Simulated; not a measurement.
# Ta2NS2 MXene bilayer (AA) in a perpendicular field, part 2 of 4

What dipole does a perpendicular field induce in the Ta2NS2 MXene bilayer (AA)? A positive field points along +c.

Plane-wave DFT, PBE-D3(BJ), built-in PAW (the session's first sound run).

So far. Step 2 (Relaxation): The lattice constant a goes from 3.155 to 3.281 Å.

## 3. Atoms held, field 0, start network

A sawtooth potential applies the field, turning back in the middle of the vacuum. With the dipole correction the typed value is the field outside the slab. The induced dipole is small, so the SCF threshold is tight.

The cell differs from the one that the last finished run ended in (c 61.588 → 31.794 Å).

Contents of input.yaml:

```yaml
crystal:
  lattice:
    - [3.2813844184, 0.0, 0.0]
    - [-1.6406922092, 2.8417622659, 0.0]
    - [0.0, 0.0, 31.7937224553]
  atoms:
    - { symbol: S, position: [0.3333333333, 0.6666666667, 0.2830747489] }
    - { symbol: Ta, position: [0.6666666667, 0.3333333333, 0.333128629] }
    - { symbol: "N", position: [0.0, 0.0, 0.3688994629] }
    - { symbol: Ta, position: [0.3333333333, 0.6666666667, 0.4047459808] }
    - { symbol: S, position: [0.6666666667, 0.3333333333, 0.4546382492] }
    - { symbol: S, position: [0.3333333333, 0.6666666667, 0.5453617508] }
    - { symbol: Ta, position: [0.6666666667, 0.3333333333, 0.5952540192] }
    - { symbol: "N", position: [0.0, 0.0, 0.6311005372] }
    - { symbol: Ta, position: [0.3333333333, 0.6666666667, 0.666871371] }
    - { symbol: S, position: [0.6666666667, 0.3333333333, 0.7169252511] }
kpoints:
  mp_grid: { grid: [18, 18, 1] }
  band_path:
    path: [[0, 0, 0], [0.5, 0, 0], [0.33333333, 0.33333333, 0], [0, 0, 0]]
    npoints: 16
hamiltonian:
  xc: pbe
  dispersion: d3bj
scf:
  occupations: { method: fermi_dirac, width: 0.05 }
  convergence: { dr2_threshold: 1.0e-10 }
efield:
  axis: 3
  dipole_correction: true
  ramp_position: 0.97
  ramp_width: 0.06
  amplitude: 0
output:
  dos: { projected: true, e_range: [-6, 5] }
  bader: true
  write_potential: true
  write_density: true
  volumetric_format: npy
  elf: true
```

Launch:

```console
$ dft run input.yaml --threads 4 --pin off --max-ram 12288MiB --backend cpu --events-out ev --progress --plain --runs-dir out
```

Numbers of over 12 decimals in the logs are rounded to 6 here.

What it wrote:

```text
[...]
Crystal: 10 atoms, lattice volume = 296.474 Å³
Basis set: ecut = 420 eV, 5915 PW (Γ)
Bands: 53, of which v1, the nominal top of the filled ones, is band 43 counted from 1 (42 counted from 0)
Symmetry: 6 space group operations
k-points: 37 of 324 (time reversal used)
[...]
SCF iter   1: F=—  HF=-44119.370399 eV  |F-HF|=—  |Δ(HF+E_count)|=         —  Δρ=3.67e-3  dr2=1.69e-1  ethr=1.77e-3  p=0.000 e·Å  D=2.96e-11 V/Å  ΔV_dip=-0.00 eV  dr2_dipole=6.15e-6  V_vac-E_F(+/−)=5.54/5.54 eV  ⟨swp⟩=9.3  Hψ=9665  notcnv=0  defer=23
efield: sawtooth ramp at fractional position 0.9700 (set: `efield.ramp_position`, or a place that a band, a saddle search or an elastic batch's reference lends), width 0.0600; the density the first Hamiltonian is built on has a dipole p = 0.000 e·Å; the dipole correction subtracts the counter field D = 2.96e-11 V/Å, which shifts the + side's vacuum level by -0.00 eV against the − side's; the planar-averaged density in the ramp window peaks in size at 2.2e-5 e/Å³
[...]
SCF iter   2: F=—  HF=-44119.367101 eV  |F-HF|=—  |Δ(HF+E_count)|=   3.30e-3  Δρ=2.37e-3  dr2=1.11e-1  ethr=1.96e-4  p=0.000 e·Å  D=2.94e-5 V/Å  ΔV_dip=-0.00 eV  dr2_dipole=5.78e-6  V_vac-E_F(+/−)=4.79/4.79 eV  ⟨swp⟩=4.5  Hψ=4268  notcnv=0  defer=64
[...]
SCF iter  10: F=-44119.351898 eV  HF=-44119.351898 eV  |F-HF|=7.28e-12  |Δ(HF+E_count)|=  3.64e-11  Δρ=6.03e-8  dr2=1.08e-11  ethr=1.00e-12  p=-0.000 e·Å  D=-7.70e-9 V/Å  ΔV_dip=0.00 eV  dr2_dipole=1.29e-14  V_vac-E_F(+/−)=5.05/5.05 eV  ⟨swp⟩=3.0  Hψ=4205  notcnv=0
SCF 1 converged in 10 iterations: F = -44119.351898 eV  dr2 = 1.08e-11
[...]
NSCF: frozen V_eff on 49 k-points
efield: sawtooth ramp at fractional position 0.9700 (kept from the solve that this one continues, or follows in the run), width 0.0600; the density the first Hamiltonian is built on has a dipole p = -0.000 e·Å; the dipole correction subtracts the counter field D = -7.70e-9 V/Å, which shifts the + side's vacuum level by +0.00 eV against the − side's; the planar-averaged density in the ramp window peaks in size at 3.0e-6 e/Å³
WARN: The output density's exchange-correlation potential varies sharply where the density is thin. Do not read a vacuum level from v_tot or v_xc, or from such a field of the output density. On a cell that repeats whose density bears no net charge and no dipole along the vacuum's axis use v_es (v_loc + v_h of the components); under efield.dipole_correction with no amplitude use v_es + v_field, which holds any externa [...]
SCF converged after 10 iterations
Free energy (F): -44119.351898 eV
[...]
Internal energy: -44119.329118 eV  (E = F + TS)
E sigma→0 (E₀):  -44119.340508 eV
Entropy (-TS):   -0.022779 eV (-2.278 meV/atom)
Fermi energy:    4.826080 eV
Dipole field:    D = 0.000000 V/Å  (p = 0.000000 e·Å, saw-weighted, corrected)
Work function:   Φ+ = 5.0495 eV   Φ− = 5.0494 eV
Levels:          The Fermi level and band energies are counted from a zero that moves with the ramp; work functions are not
[...]
--- Band table (eV; the first three rows and the last of 37) ---
  k-point 0: bands = [... 39 lower, 3.4338, 3.6494, 3.6494, 3.7021, 3.7021, 4.4044, 4.5175, 5.4463, ... 6 higher]
  k-point 1: bands = [... 39 lower, 3.1049, 3.7326, 3.7775, 3.9840, 4.0293, 4.5193, 4.6360, 5.6022, ... 6 higher]
  k-point 2: bands = [... 39 lower, 2.7733, 3.4814, 3.5457, 4.3335, 4.3840, 4.7771, 4.9033, 5.8680, ... 6 higher]
  k-point 36: bands = [... 39 lower, 1.1259, 4.6390, 4.6390, 4.6556, 4.6556, 5.1976, 5.4138, 7.3546, ... 6 higher]
--- Bader charges: 10 sites ---
  site symbol  charge [e]  shift [e]
     0      S     -0.8989     0.0025
     1     Ta      1.8077     0.0034
     2      N     -1.8142     0.0018
     3     Ta      1.8037     0.0034
     4      S     -0.8983     0.0025
     5      S     -0.8983     0.0025
     6     Ta      1.8037     0.0034
     7      N     -1.8142     0.0018
     8     Ta      1.8077     0.0034
     9      S     -0.8989     0.0025
  estimated error of the sums over rays = 8.6e-4 e
```

It took 42 s on 4 threads of Intel Xeon Platinum 8559C (Emerald Rapids), shared host; peak memory 1.1 GiB.

The column dr2 measures how far the density is from self-consistency, as an energy; F and HF (Harris–Foulkes) agree once it is small.

This step gave:

```
energy at zero smearing   : -44119.3405 eV
work function, upper face : 5.049 eV
dipole along the normal   : 1.93e-7 e·Å
```

Running mean over a fixed 2.5 Å (it still follows the layers) of the planar mean; the ramp of the sawtooth is left out. Table of electron's electrostatic potential energy less the Fermi level by z:

```
z (Å)  electron's electrostatic potential energy less the Fermi level (eV)
    4                                                                 5.05
    5                                                                 5.05
    6                                                                 5.03
    7                                                                 4.48
    8                                                                0.286
    9                                                                -5.11
   10                                                                -11.2
   11                                                                -12.7
   12                                                                -13.5
   13                                                                -11.9
   14                                                                -8.79
   15                                                                -2.18
   16                                                              -0.0736
   17                                                                -3.12
   18                                                                -10.1
   19                                                                -12.2
   20                                                                -13.7
   21                                                                -12.4
   22                                                                -10.6
   23                                                                -3.72
   24                                                                 1.35
   25                                                                 4.76
   26                                                                 5.04
   27                                                                 5.05
   28                                                                 5.05
```

The density of states has structure finer than the step of the table below, so its rows give means over 0.2 eV, whole bins alone (the curve runs from -6 to 1.99 eV). Peaks (eV: height): -5.61: 13.8, -5.28: 14.1, -5.12: 15.3, -5.06: 16.3, -3.44: 13.6, -3.05: 11.7, -2.94: 12.2.

The density of states by energy, zero at the Fermi level; means over each step:

energy (eV), density of states (states/eV a cell) and a bar from the least value:
```
     -5.8        1.8 #
     -5.6        7.7 #####################
     -5.4        5.2 ############
     -5.2        9.8 ############################
     -5.0        6.5 #################
     -4.8        4.1 ########
     -4.6        4.4 #########
     -4.4        5.6 #############
     -4.2        6.1 ###############
     -4.0        4.4 #########
     -3.8        7.8 #####################
     -3.6        7.9 #####################
     -3.4        9.2 #########################
     -3.2        9.7 ###########################
     -3.0       10.5 ##############################
     -2.8        7.9 #####################
     -2.6        5.9 ##############
     -2.4        3.9 ########
     -2.2        4.1 ########
     -2.0        3.2 #####
     -1.8        2.8 ####
     -1.6        2.8 ####
     -1.4        3.2 #####
     -1.2        3.4 ######
     -1.0        1.8 #
     -0.8        1.6 
     -0.6        2.7 ####
     -0.4        2.6 ###
     -0.2        2.9 ####
      0.0        3.1 #####
      0.2        2.6 ###
      0.4        2.5 ###
      0.6        2.8 ####
      0.8        4.0 ########
      1.0        5.5 #############
      1.2        6.8 ##################
      1.4        9.5 ###########################
      1.6        7.7 #####################
      1.8        5.3 #############
```

Projected DOS per atom over height of the atomic layer and energy from the Fermi level. Layers: S Ta N Ta S S Ta N Ta S from below.

Ten even steps from '0' (0.07 states/eV) to '9' (1.77 states/eV), each cell a mean:
```
0606006060
0929009290
0616006160
0303003030
0202002020
0202002020
0202002020
0101001010
0101001010
1202112021
1101111011
2101331012
3202442023
8313883138
8213993128
7202772027
4201331024
5202332025
2101331012
6312552136
4203553024
0000220000
```
Columns: height of the atomic layer (Å) from 9 to 22.8 (not evenly spaced); rows upwards: energy from the Fermi level (eV) from -5.96 to 1.96.

Electronic bands along the path, in eV, zero at the Fermi level:

```
  point  band 41  band 42  band 43  band 44  band 45  band 46  band 47  band 48
      Γ    -1.18    -1.18    -1.12    -1.12    -0.42    -0.31     0.62     0.75
halfway    -2.28    -2.08     0.22     0.25     0.50     0.65     1.19     1.25
      M    -2.49    -2.39     0.85     0.97     1.64     1.65     1.72     1.77
halfway    -1.53    -1.50     0.95     1.00     1.14     1.16     1.74     1.82
      K    -0.19    -0.19    -0.17    -0.17     0.37     0.59     2.53     2.53
halfway    -1.31    -0.99    -0.77    -0.75     1.35     1.37     1.79     2.03
      Γ    -1.18    -1.18    -1.12    -1.12    -0.42    -0.31     0.62     0.75
```

ELF in the ca plane at fractional y = 0.333, with atoms of Ta and S within 0.2 Å of it. It is the smooth field of the valence electrons, not physical close to the nuclei.

Ten even steps from '0' (0.00) to '9' (0.92), each cell a mean:
```
23211378998610245533552232113789998631000000
32222587579930012236666222236875799852000000
42223674049950001147327422236740499963100000
32223685269940011137557322236852699863100000
22222478889720134325674222225888999741000000
33211257887301467642222332112578876310000000
54222223432003688864223542222234321000000000
55223212210003788874224542232122100000000000
44211135664102578752112442111356653100000000
```
Columns run along c (16.0 Å, from fractional 0.36 to 0.86 of the cell), rows up along a (3.3 Å). Atoms in or near the plane, at fractional coordinates: S at (0.45, 0.67), Ta at (0.60, 0.67), S at (0.72, 0.67).

Electrostatic potential energy in the ca plane at fractional y = 0.333, with atoms of Ta and S within 0.2 Å of it. With pseudopotentials it is smooth inside the atoms' cores, unlike the true potential.

Values in eV, 5 rows by 16 columns, each cell a mean:
```
 10  10  10  10  10  10   9   5 -17 -22   1   1 -13  -9   8   7
 10  10  10  10  10  10   9   5 -28 -33   0   4 -25 -21   8   8
 10  10  10  10  10  10   9   5 -18 -23   1   1 -14 -10   8   7
 10  10  10  10  10  10   8   1   1   0  -1  -9   3   7   9   3
 10  10  10  10  10  10   8   1   2   1  -1  -9   3   7   9   3
```
Columns run along c (16.0 Å, from fractional 0.06 to 0.56 of the cell; values clipped at the 3rd and 97th percentile), rows up along a (3.3 Å). Atoms in or near the plane, at fractional coordinates: Ta at (0.33, 0.67), S at (0.45, 0.67).

Valence density in the ca plane at fractional y = 0.333, with atoms of Ta and S within 0.2 Å of it. It is the smooth field of the valence electrons, not physical close to the nuclei.

Ten steps, logarithmic in the rise over the least value, from '0' (0.0 e/Å³) to '9' (4.3 e/Å³), each cell a mean:
```
54444456665321234456776544444566643100000000
64333467676421123468998643345676764200000000
74333566467531122479999643335664665210000000
64333566666521123469999643345666664210000000
54434466665421233457897544344666653200000000
44444455554212344545665444444555542100000000
55556544332112345544444555565443321000000000
55566543322112355554344555665433211000000000
55555444443212345544444555554444431000000000
```
Columns run along c (16.0 Å, from fractional 0.36 to 0.86 of the cell), rows up along a (3.3 Å). Atoms in or near the plane, at fractional coordinates: S at (0.45, 0.67), Ta at (0.60, 0.67), S at (0.72, 0.67).

The work function of the upper face is 5.05 eV.

## 4. Single point, field 0.1 V/Å

input.yaml: that of step 3 with these lines changed.

```diff
@@ -30,8 +30,6 @@
   dipole_correction: true
-  ramp_position: 0.97
-  ramp_width: 0.06
-  amplitude: 0
+  ramp_position: 0.9607
+  ramp_width: 0.0786
+  amplitude: 0.1
 output:
-  dos: { projected: true, e_range: [-6, 5] }
-  bader: true
   write_potential: true
@@ -39,2 +37 @@
   volumetric_format: npy
-  elf: true
```

What it wrote:

```text
[...]
Crystal: 10 atoms, lattice volume = 296.474 Å³
Basis set: ecut = 420 eV, 5915 PW (Γ)
Bands: 53, of which v1, the nominal top of the filled ones, is band 43 counted from 1 (42 counted from 0)
Symmetry: 6 space group operations
k-points: 37 of 324 (time reversal used)
[...]
k-point 0: bands = [... 39 lower, 3.4339, 3.6486, 3.6486, 3.7024, 3.7024, 4.4040, 4.5174, 5.4459, ... 6 higher]
  k-point 1: bands = [... 39 lower, 3.1050, 3.7320, 3.7776, 3.9833, 4.0295, 4.5189, 4.6358, 5.6017, ... 6 higher]
  k-point 2: bands = [... 39 lower, 2.7733, 3.4810, 3.5457, 4.3329, 4.3840, 4.7767, 4.9032, 5.8675, ... 6 higher]
  k-point 36: bands = [... 39 lower, 1.1261, 4.6377, 4.6387, 4.6523, 4.6593, 5.1972, 5.4136, 7.3538, ... 6 higher]
[key lines of the parts left out:]
SCF converged after 11 iterations
Free energy (F): -44119.355928 eV
Fermi energy:    4.825818 eV
Dipole field:    D = 0.049201 V/Å  (p = 0.080612 e·Å, saw-weighted, corrected)
```

Wall time 17 s (4 threads); peak memory 1.1 GiB.

The dipole is 0.0806 e·Å.

## 5. Atoms held, field -0.1 V/Å

input.yaml: that of step 4 with these lines changed.

```diff
@@ -32,3 +32,3 @@
   ramp_width: 0.0786
-  amplitude: 0.1
+  amplitude: -0.1
 output:
```

What it wrote:

```text
[...]
Crystal: 10 atoms, lattice volume = 296.474 Å³
Basis set: ecut = 420 eV, 5915 PW (Γ)
Bands: 53, of which v1, the nominal top of the filled ones, is band 43 counted from 1 (42 counted from 0)
Symmetry: 6 space group operations
k-points: 37 of 324 (time reversal used)
[...]
k-point 0: bands = [... 39 lower, 3.4339, 3.6486, 3.6486, 3.7024, 3.7024, 4.4040, 4.5174, 5.4459, ... 6 higher]
  k-point 1: bands = [... 39 lower, 3.1050, 3.7320, 3.7776, 3.9833, 4.0295, 4.5189, 4.6358, 5.6017, ... 6 higher]
  k-point 2: bands = [... 39 lower, 2.7733, 3.4810, 3.5457, 4.3329, 4.3840, 4.7767, 4.9032, 5.8675, ... 6 higher]
  k-point 36: bands = [... 39 lower, 1.1261, 4.6377, 4.6387, 4.6523, 4.6593, 5.1972, 5.4136, 7.3538, ... 6 higher]
[key lines of the parts left out:]
SCF converged after 11 iterations
Free energy (F): -44119.355928 eV
Fermi energy:    4.825817 eV
Dipole field:    D = -0.049201 V/Å  (p = -0.080611 e·Å, saw-weighted, corrected)
```

The job ended after 18 s (4 threads; peak memory 1.1 GiB; 69 s of CPU time).

The dipole is -0.0806 e·Å.

## 6. Single point, field 0.5 V/Å

input.yaml: that of step 5 with these lines changed.

```diff
@@ -30,5 +30,5 @@
   dipole_correction: true
-  ramp_position: 0.9607
-  ramp_width: 0.0786
-  amplitude: -0.1
+  ramp_position: 0.9093
+  ramp_width: 0.1814
+  amplitude: 0.5
 output:
```

What it wrote:

```text
[...]
Crystal: 10 atoms, lattice volume = 296.474 Å³
Basis set: ecut = 420 eV, 5915 PW (Γ)
Bands: 53, of which v1, the nominal top of the filled ones, is band 43 counted from 1 (42 counted from 0)
Symmetry: 6 space group operations
k-points: 37 of 324 (time reversal used)
[...]
k-point 0: bands = [... 39 lower, 3.4335, 3.6319, 3.6319, 3.7073, 3.7073, 4.3950, 4.5133, 5.4347, ... 6 higher]
  k-point 1: bands = [... 39 lower, 3.1066, 3.7194, 3.7781, 3.9693, 4.0314, 4.5096, 4.6321, 5.5901, ... 6 higher]
  k-point 2: bands = [... 39 lower, 2.7710, 3.4710, 3.5436, 4.3204, 4.3843, 4.7671, 4.8995, 5.8553, ... 6 higher]
  k-point 36: bands = [... 39 lower, 1.1231, 4.6192, 4.6249, 4.6475, 4.6718, 5.1889, 5.4092, 7.3406, ... 6 higher]
[key lines of the parts left out:]
SCF converged after 12 iterations
Free energy (F): -44119.452679 eV
Fermi energy:    4.819483 eV
Dipole field:    D = 0.246089 V/Å  (p = 0.403197 e·Å, saw-weighted, corrected)
```

Elapsed: 19 s, on 4 threads; peak memory 1.1 GiB.

The dipole is 0.403 e·Å.

## 7. Single point, field -0.3 V/Å

input.yaml: that of step 6 with these lines changed.

```diff
@@ -30,6 +30,8 @@
   dipole_correction: true
-  ramp_position: 0.9093
-  ramp_width: 0.1814
-  amplitude: 0.5
+  ramp_position: 0.9584
+  ramp_width: 0.0831
+  amplitude: -0.3
 output:
+  dos: { projected: true, e_range: [-6, 5] }
+  bader: true
   write_potential: true
@@ -37 +39,2 @@
   volumetric_format: npy
+  elf: true
```

What it wrote:

```text
[...]
Crystal: 10 atoms, lattice volume = 296.474 Å³
Basis set: ecut = 420 eV, 5915 PW (Γ)
Bands: 53, of which v1, the nominal top of the filled ones, is band 43 counted from 1 (42 counted from 0)
Symmetry: 6 space group operations
k-points: 37 of 324 (time reversal used)
[...]
--- Bader charges: 10 sites ---
  site symbol  charge [e]  shift [e]
     0      S     -0.8857     0.0026
     1     Ta      1.8101     0.0034
     2      N     -1.8142     0.0018
     3     Ta      1.8035     0.0034
     4      S     -0.8985     0.0025
     5      S     -0.8981     0.0025
     6     Ta      1.8038     0.0034
     7      N     -1.8143     0.0018
     8     Ta      1.8053     0.0034
     9      S     -0.9120     0.0025
  estimated error of the sums over rays = 8.9e-4 e
[key lines of the parts left out:]
SCF converged after 11 iterations
Free energy (F): -44119.388175 eV
Fermi energy:    4.823487 eV
Dipole field:    D = -0.147619 V/Å  (p = -0.241862 e·Å, saw-weighted, corrected)
```

Elapsed: 43 s, on 4 threads; peak memory 1.1 GiB; 2.8 min of CPU time.

The dipole is -0.242 e·Å.

(Part 2 of 4 ends here.)

[Logs are printed without paths, hosts, clocks, repeated set-up lines and the standing remarks that a program may print on its own settings, such as how far it seeks lower states.]

[Hosts, paths, dates, database ids (printed as entryN), source tags and the programs' standing remarks are cut or masked in the printed files.]

[Maps of the electrostatic potential energy from the program leave out the sawtooth potential of an applied field or a dipole correction, so their vacuum need not be flat; planar profiles and work functions include it.]

[The density of states shown here was stored with 400 of the rows of the run's finer table, so its peaks can read low, often by over a quarter, or be missed, and its means over a window can be off by a tenth or more.]
